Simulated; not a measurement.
# Simulated STM of 1T-BiSI, 2 layers, AB, part 3 of 4

Aim: Tersoff-Hamann images and vacuum spectra of 1T-BiSI, 2 layers, AB.

Plane-wave DFT, PBE-D4, built-in PAW (the session's first sound run).

So far. Step 2 (Relaxation): The lattice constant a goes from 4.237 to 4.126 Å. Step 3 (Band densities for the images): Over the biases and setpoints the corrugation runs from 0.12 to 0.52 Å.

**4. Another functional: hamiltonian.xc = "rpbe"**

This step: plane-wave DFT, RPBE, built-in PAW; Tersoff-Hamann images, but for the change named below.

The geometry is kept and the functional is RPBE; other changes against the main runs: but for the change named below files and no dispersion term, which doesn't act on the electrons.

The input, input.yaml:

```yaml
crystal:
  lattice:
    - [4.1262800455, 0.0, 0.0]
    - [-2.0631400228, 3.5734633425, 0.0]
    - [0.0, 0.0, 27.1458683355]
  atoms:
    - { symbol: I, position: [0.6666666667, 0.3333333333, 0.3131231573] }
    - { symbol: Bi, position: [0.0, 0.0, 0.3936512531] }
    - { symbol: S, position: [0.3333333333, 0.6666666667, 0.443565233] }
    - { symbol: I, position: [0.0, 0.0, 0.5564320303] }
    - { symbol: Bi, position: [0.3333333333, 0.6666666667, 0.6368765608] }
    - { symbol: S, position: [0.6666666667, 0.3333333333, 0.6868768427] }
kpoints:
  mp_grid: { grid: [18, 18, 1] }
hamiltonian:
  xc: rpbe
scf:
  occupations: { method: fermi_dirac, width: 0.05 }
  convergence: { dr2_threshold: 1.0e-09 }
  n_extra_bands: 13
efield:
  axis: 3
  dipole_correction: true
  ramp_position: 0.97
  ramp_width: 0.06
output:
  band_densities: [{ e_range: [-1.5, 0] }, { e_range: [0, 1.5] }]
  write_potential: true
  write_density: true
  volumetric_format: npy
```

Run with:

```
$ dft run input.yaml --threads 4 --pin off --max-ram 6144MiB --backend cpu --events-out ev --progress --plain --runs-dir out
```

Numbers of over 12 decimals in the logs are rounded to 6 here.

What it wrote:

```text
[...]
Crystal: 6 atoms, lattice volume = 400.269 Å³
Basis set: ecut = 420 eV, 7759 PW (Γ)
Bands: 51, of which v1, the nominal top of the filled ones, is band 38 counted from 1 (37 counted from 0)
Symmetry: 6 space group operations
[...]
k-points: 37 of 324 (time reversal used)
[...]
SCF iter   1: F=—  HF=-41681.772035 eV  |F-HF|=—  |Δ(HF+E_count)|=         —  Δρ=1.81e-3  dr2=5.96e-2  ethr=1.77e-3  p=-0.011 e·Å  D=-4.86e-3 V/Å  ΔV_dip=0.13 eV  dr2_dipole=2.45e-2  V_vac-E_F(+/−)=5.06/4.93 eV  ⟨swp⟩=12.4  Hψ=10688  notcnv=0  defer=36
[...]
SCF iter  12: F=-41681.768245 eV  HF=-41681.768245 eV  |F-HF|=1.46e-10  |Δ(HF+E_count)|=  9.46e-11  Δρ=1.37e-7  dr2=9.41e-11  ethr=1.32e-12  p=-0.063 e·Å  D=-2.84e-2 V/Å  ΔV_dip=0.77 eV  dr2_dipole=4.63e-12  V_vac-E_F(+/−)=5.47/4.70 eV  ⟨swp⟩=1.0  Hψ=4120  notcnv=0
SCF 1 converged in 12 iterations: F = -41681.768245 eV  dr2 = 9.41e-11
[...]
SCF converged after 12 iterations
Free energy (F): -41681.768245 eV
[...]
Internal energy: -41681.768245 eV  (E = F + TS)
E sigma→0 (E₀):  -41681.768245 eV
Fermi energy:    1.009563 eV
Dipole field:    D = -0.028358 V/Å  (p = -0.062728 e·Å, saw-weighted, corrected)
Work function:   Φ+ = 5.4744 eV   Φ− = 4.7046 eV
[...]
--- Band table (eV; the first three rows and the last of 37) ---
  k-point 0: bands = [... 34 lower, -0.5138, -0.2824, -0.2337, -0.2337, 1.8031, 2.2574, 2.6514, 2.6514, ... 9 higher]
  k-point 1: bands = [... 34 lower, -0.5252, -0.2942, -0.2428, -0.1571, 1.9004, 2.3093, 2.6572, 2.7020, ... 9 higher]
  k-point 2: bands = [... 34 lower, -0.5608, -0.2720, -0.2152, -0.0264, 2.0338, 2.3805, 2.7622, 2.8397, ... 9 higher]
  k-point 36: bands = [... 34 lower, -1.2910, -1.1186, -0.4944, -0.2469, 3.3073, 3.3459, 3.7489, 3.8064, ... 9 higher]
--- Band densities, each state counted as filled ---
  window                                       electrons  max residual (eV)  cut levels
  e_range: [-1.5, 0]                            2.956790             2.1e-6           0
  e_range: [0, 1.5]                             1.290123             3.4e-4           0
```

Elapsed: 23 s, on 4 threads of Arm Neoverse V2, shared host; peak memory 1.3 GiB.

Numbers from this step:

| Item | Value |
| --- | --- |
| dipole along the normal | -0.06273 e·Å |
| decay constant at -1.5 V | 1.386 Å⁻¹ |
| decay constant at +1.5 V | 1.067 Å⁻¹ |
| step between the vacuum levels | 0.7698 eV |

Tip height over the top atom over a1 and a2. Constant current at the density 1.310e-05 e/Å^3, sample bias -1.5 V.

Ten even steps from '_' (3.24 Å) to '@' (3.72 Å), each cell a mean:
```
......::::::----========++++++++++++======------::::::......
..::::::::::::--------============----------::::::::::::....
::::::::::::::::::::::------------::::::::::::::::::::::::::
----::::::::::::::..............::::::::::::::::------------
------::::::::......................::::::--------========--
====----::::....______________....::::----========++++++====
++====--::::..______________....::----====++++++******++++++
++====--::::..____________....::--====++++******************
++++==--::::..__________..::----==++****################****
**++==--::::..______....::--==++++**######%%%%%%%%%%%%####**
**++==--::::..........::--==++****####%%%%%%%%%%%%%%%%%%##**
**++==--::::......::----==++**####%%%%@@@@@@@@@@@@@@%%%%##**
++++==--::::::::::----==++**####%%%%@@@@@@@@@@@@@@@@%%%%##**
++====--::::::::----==++**####%%%%@@@@@@@@@@@@@@@@%%%%####**
++==--::::::::----==++**####%%%%@@@@@@@@@@@@@@@@@@%%%%##****
==----::::::----==++++**##%%%%@@@@@@@@@@@@@@@@@@%%%%####**++
==--::::::::----==++**####%%%%@@@@@@@@@@@@@@@@%%%%####**++==
--::::::::::--==++++**####%%%%%%@@@@@@@@@@%%%%%%##****++==--
::::::::::----==++++**######%%%%%%%%%%%%%%%%####****++==----
::....::::----==++++****######%%%%%%########****++++==----::
......::::----====++++******##########******++++====--::::..
......::::----====++++++**************++++++====----::::....
```
Columns: a1 from 0 to 0.967; rows upwards: a2 from 0 to 0.967.

Tip height over the top atom over a1 and a2. Constant current at the density 7.297e-06 e/Å^3, sample bias +1.5 V.

Values in Å, 12 rows by 16 columns, each cell a mean:
```
3.44 3.45 3.46 3.47 3.49 3.50 3.51 3.52 3.51 3.51 3.50 3.48 3.47 3.45 3.44 3.44
3.45 3.46 3.48 3.49 3.50 3.51 3.52 3.52 3.51 3.50 3.49 3.48 3.47 3.46 3.45 3.45
3.47 3.48 3.49 3.50 3.51 3.52 3.52 3.52 3.51 3.50 3.49 3.48 3.47 3.47 3.47 3.47
3.49 3.50 3.51 3.51 3.52 3.52 3.52 3.52 3.51 3.50 3.50 3.49 3.49 3.49 3.49 3.49
3.51 3.51 3.52 3.52 3.52 3.52 3.52 3.52 3.51 3.51 3.51 3.51 3.51 3.51 3.51 3.51
3.52 3.52 3.52 3.52 3.52 3.52 3.52 3.52 3.52 3.52 3.52 3.52 3.52 3.52 3.52 3.52
3.51 3.51 3.51 3.51 3.51 3.51 3.51 3.52 3.52 3.53 3.53 3.53 3.53 3.53 3.53 3.52
3.50 3.50 3.49 3.49 3.49 3.50 3.51 3.52 3.53 3.53 3.54 3.54 3.54 3.53 3.52 3.51
3.48 3.48 3.47 3.48 3.48 3.49 3.51 3.52 3.53 3.54 3.54 3.54 3.53 3.52 3.50 3.49
3.46 3.46 3.46 3.47 3.48 3.49 3.51 3.52 3.53 3.53 3.53 3.52 3.51 3.50 3.49 3.47
3.44 3.44 3.45 3.46 3.48 3.49 3.51 3.52 3.52 3.52 3.52 3.51 3.50 3.48 3.46 3.45
3.44 3.44 3.45 3.46 3.48 3.50 3.51 3.52 3.52 3.52 3.51 3.49 3.48 3.46 3.45 3.44
```
Columns: a1 from 0 to 0.967; rows upwards: a2 from 0 to 0.967.

The gap is 1.74 eV.

**5. Another functional: hamiltonian.xc = "lda"**

This step: plane-wave DFT, LDA, built-in PAW; Tersoff-Hamann images, but for the change named below.

The geometry is kept and the functional is LDA; other changes against the main runs: but for the change named below files and no dispersion term, which doesn't act on the electrons.

Edit input.yaml of step 4 so:

```diff
@@ -15,3 +15,3 @@
 hamiltonian:
-  xc: rpbe
+  xc: lda
 scf:
```

What it wrote:

```text
[...]
Crystal: 6 atoms, lattice volume = 400.269 Å³
Basis set: ecut = 420 eV, 7759 PW (Γ)
Bands: 51, of which v1, the nominal top of the filled ones, is band 38 counted from 1 (37 counted from 0)
Symmetry: 6 space group operations
[...]
k-points: 37 of 324 (time reversal used)
[...]
SCF iter   1: F=—  HF=-40624.601083 eV  |F-HF|=—  |Δ(HF+E_count)|=         —  Δρ=3.70e-3  dr2=7.69e-2  ethr=1.77e-3  p=-0.011 e·Å  D=-4.86e-3 V/Å  ΔV_dip=0.13 eV  dr2_dipole=5.00e-3  V_vac-E_F(+/−)=5.50/5.37 eV  ⟨swp⟩=12.5  Hψ=10828  notcnv=0  defer=47
[...]
SCF iter  12: F=-40624.582686 eV  HF=-40624.582686 eV  |F-HF|=7.28e-12  |Δ(HF+E_count)|=  8.00e-11  Δρ=1.16e-7  dr2=6.34e-11  ethr=1.32e-12  p=-0.055 e·Å  D=-2.49e-2 V/Å  ΔV_dip=0.68 eV  dr2_dipole=1.74e-14  V_vac-E_F(+/−)=5.82/5.14 eV  ⟨swp⟩=14.1  Hψ=8654  notcnv=0
SCF 1 converged in 12 iterations: F = -40624.582686 eV  dr2 = 6.34e-11
[...]
SCF converged after 12 iterations
Free energy (F): -40624.582686 eV
[...]
Internal energy: -40624.582686 eV  (E = F + TS)
E sigma→0 (E₀):  -40624.582686 eV
Entropy (-TS):   -0.000000 eV (-0.000 meV/atom)
Fermi energy:    0.571338 eV
Dipole field:    D = -0.024908 V/Å  (p = -0.055097 e·Å, saw-weighted, corrected)
Work function:   Φ+ = 5.8201 eV   Φ− = 5.1439 eV
[...]
--- Band table (eV; the first three rows and the last of 37) ---
  k-point 0: bands = [... 34 lower, -0.7922, -0.6587, -0.5544, -0.5544, 1.2791, 1.6924, 2.2195, 2.2195, ... 9 higher]
  k-point 1: bands = [... 34 lower, -0.8036, -0.6588, -0.5631, -0.4944, 1.3899, 1.7552, 2.2142, 2.2716, ... 9 higher]
  k-point 2: bands = [... 34 lower, -0.8396, -0.5919, -0.5465, -0.3785, 1.5340, 1.8370, 2.3044, 2.4129, ... 9 higher]
  k-point 36: bands = [... 34 lower, -1.6504, -1.4612, -0.8261, -0.6307, 2.8287, 2.8826, 3.2508, 3.3735, ... 9 higher]
--- Band densities, each state counted as filled ---
  window                                       electrons  max residual (eV)  cut levels
  e_range: [-1.5, 0]                            3.950617             4.2e-6           0
  e_range: [0, 1.5]                             1.438272             5.0e-4           0
```

The job ended after 22 s (4 threads; peak memory 1.3 GiB).

Numbers from this step:

```
dipole along the normal        : -0.05510 e·Å
decay constant at -1.5 V       : 1.428 Å⁻¹
decay constant at +1.5 V       : 1.121 Å⁻¹
step between the vacuum levels : 0.6762 eV
```

Tip height over the top atom over a1 and a2. Constant current at the density 1.283e-05 e/Å^3, sample bias -1.5 V.

Ten even steps from '_' (3.24 Å) to '@' (3.71 Å), each cell a mean:
```
..::::::::------========++++++++++++========----::::::::::..
::::::::::::----------============------------::::::::::::::
::::::::::::::::::::--------------::::::::::::::::::::::::::
------::::::::::::::..........::::::::::::::::--------------
--------::::::......................::::::------============
====----::::....______________....::::----======++++++++++==
++====--::::..______________....::----====++++++********++++
++++==--::::..____________....::--====++++******************
++++==--::::..__________..::----==++****################****
**++==--::::..______....::--==++++**######%%%%%%%%%%%%####**
**++==--::::........::::--==++****####%%%%%%%%%%%%%%%%%%##**
**++==--::::......::----==++**####%%%%@@@@@@@@@@@@@@%%%%##**
**++==--::::::::::----==++**####%%%%@@@@@@@@@@@@@@@@%%%%##**
++====--::::::::----==++**####%%%%@@@@@@@@@@@@@@@@%%%%####**
++==----::::::----==++**####%%%%@@@@@@@@@@@@@@@@@@%%%%##****
==----::::::----==++++**##%%%%@@@@@@@@@@@@@@@@@@%%%%####**++
==--::::::::--====++**####%%%%@@@@@@@@@@@@@@@@%%%%####**++==
--::::::::----==++++**####%%%%%%@@@@@@@@@@%%%%%%##****++====
::::::::::----==++++**####%%%%%%%%%%%%%%%%%%####****++====--
::::::::::----==++++****########%%%%########****++++==----::
::..::::::----====++++******##########******++++====----::::
....::::::----====++++++**************++++++====----::::::..
```
Columns: a1 from 0 to 0.967; rows upwards: a2 from 0 to 0.967.

Tip height over the top atom over a1 and a2. Constant current at the density 9.869e-06 e/Å^3, sample bias +1.5 V.

Values in Å, 12 rows by 16 columns, each cell a mean:
```
3.449 3.455 3.465 3.478 3.490 3.502 3.510 3.513 3.512 3.507 3.497 3.485 3.472 3.461 3.452 3.448
3.460 3.468 3.478 3.489 3.500 3.508 3.513 3.513 3.510 3.503 3.493 3.482 3.471 3.462 3.457 3.456
3.477 3.485 3.494 3.502 3.509 3.514 3.516 3.514 3.509 3.502 3.493 3.484 3.477 3.472 3.470 3.472
3.494 3.500 3.506 3.511 3.515 3.517 3.516 3.514 3.510 3.504 3.498 3.493 3.489 3.487 3.487 3.490
3.508 3.511 3.513 3.515 3.516 3.516 3.516 3.514 3.511 3.509 3.507 3.507 3.506 3.506 3.506 3.507
3.514 3.513 3.512 3.513 3.513 3.513 3.513 3.514 3.515 3.517 3.519 3.521 3.521 3.520 3.519 3.516
3.512 3.508 3.505 3.504 3.504 3.506 3.510 3.514 3.520 3.526 3.531 3.533 3.532 3.529 3.523 3.517
3.501 3.496 3.493 3.492 3.495 3.500 3.507 3.516 3.525 3.532 3.537 3.537 3.534 3.527 3.518 3.509
3.484 3.479 3.477 3.479 3.485 3.494 3.506 3.517 3.528 3.535 3.537 3.534 3.527 3.516 3.505 3.493
3.467 3.463 3.464 3.470 3.480 3.492 3.505 3.517 3.526 3.531 3.530 3.523 3.513 3.500 3.487 3.475
3.452 3.452 3.456 3.466 3.478 3.492 3.506 3.516 3.522 3.523 3.518 3.508 3.496 3.482 3.468 3.458
3.446 3.449 3.457 3.468 3.482 3.495 3.507 3.514 3.517 3.514 3.506 3.495 3.481 3.468 3.456 3.449
```
Columns: a1 from 0 to 0.967; rows upwards: a2 from 0 to 0.967.

The gap is 1.58 eV.

**6. Another functional: hamiltonian.xc = "hse06"**

This step: plane-wave DFT, HSE06, built-in PAW; Tersoff-Hamann images, but for the change named below.

The geometry is kept and the functional is HSE06; other changes against the main runs: but for the change named below files, k-mesh 18×18×1 → 8×8×1 and no dispersion term, which doesn't act on the electrons.

Edit input.yaml of step 5 so:

```diff
@@ -13,5 +13,5 @@
 kpoints:
-  mp_grid: { grid: [18, 18, 1] }
+  mp_grid: { grid: [8, 8, 1] }
 hamiltonian:
-  xc: lda
+  xc: hse06
 scf:
```

What it wrote:

```text
[...]
Crystal: 6 atoms, lattice volume = 400.269 Å³
Basis set: ecut = 420 eV, 7759 PW (Γ)
Bands: 51, of which v1, the nominal top of the filled ones, is band 38 counted from 1 (37 counted from 0)
Symmetry: 6 space group operations
[...]
k-points: 10 of 64 (time reversal used)
[...]
k-point 9: bands = [... 34 lower, -1.9820, -1.8741, -1.1974, -0.8271, 3.3542, 3.3895, 3.7768, 3.8535, ... 9 higher]
--- Band densities, each state counted as filled ---
  window                                       electrons  max residual (eV)  cut levels
  e_range: [-1.5, 0]                            1.500000             1.3e-4           0
  e_range: [0, 1.5]                             0.218750             4.7e-5           0
[key lines of the parts left out:]
Free energy (F): -41643.040854 eV
Fermi energy:    0.672702 eV
Dipole field:    D = -0.024095 V/Å  (p = -0.053300 e·Å, saw-weighted, corrected)
Work function:   Φ+ = 5.7628 eV   Φ− = 5.1087 eV
```

The job ended after 2.6 min (4 threads; peak memory 4 GiB).

Tip height over the top atom over a1 and a2. Constant current at the density 6.494e-06 e/Å^3, sample bias -1.5 V.

Ten even steps from '_' (3.24 Å) to '@' (3.72 Å), each cell a mean:
```
____......::::----======++++++++++========----::::......____
..........::::::--------==========--------::::::............
..........::::::::::::::--------::::::::::::::..............
::::::::::::..........................::::::::::::::::::::::
----::::::::..........................::::::----------------
==----::::::....______________....::::------================
====----::::..______________....::::--====++++++++++++++++++
++====--::::..____________....::--====++++****************++
++++==--::::..__________..::----==++++****##############****
**++==--::::..______....::--==++++**######%%%%%%%%%%%%####**
**++==--::::..........::--==++****####%%%%%%%%%%%%%%%%####**
**++==--::::......::::--==++**####%%%%@@@@@@@@@@@@%%%%%%##**
++++==--::::....::::--==++**####%%%%@@@@@@@@@@@@@@@@%%%%##**
++==----::::::::::--==++**####%%%%@@@@@@@@@@@@@@@@%%%%####**
++==--::::::::::--==++****##%%%%@@@@@@@@@@@@@@@@@@%%%%##**++
==--::::::::::--====++**####%%@@@@@@@@@@@@@@@@@@%%%%##****++
--::::....::::--==++****##%%%%@@@@@@@@@@@@@@@@%%%%##****++==
::::......::----==++****##%%%%%%@@@@@@@@@@%%%%####****++==--
::........::----==++****####%%%%%%%%%%%%%%%%####**++++==--::
..__......::--====++****########%%%%########****++==----::..
______....::----==++++******##########******++====--::::....
______....::----====++++++************++++====----::....____
```
Columns: a1 from 0 to 0.967; rows upwards: a2 from 0 to 0.967.

The gap is 2.35 eV, with the valence edge 6.99 eV and the conduction edge 4.64 eV under the upper vacuum level.

(Part 3 of 4 ends here.)

[Logs are printed without paths, hosts, clocks, repeated set-up lines and the standing remarks that a program may print on its own settings, such as how far it seeks lower states.]

[Hosts, paths, dates, database ids (printed as entryN), source tags and the programs' standing remarks are cut or masked in the printed files.]
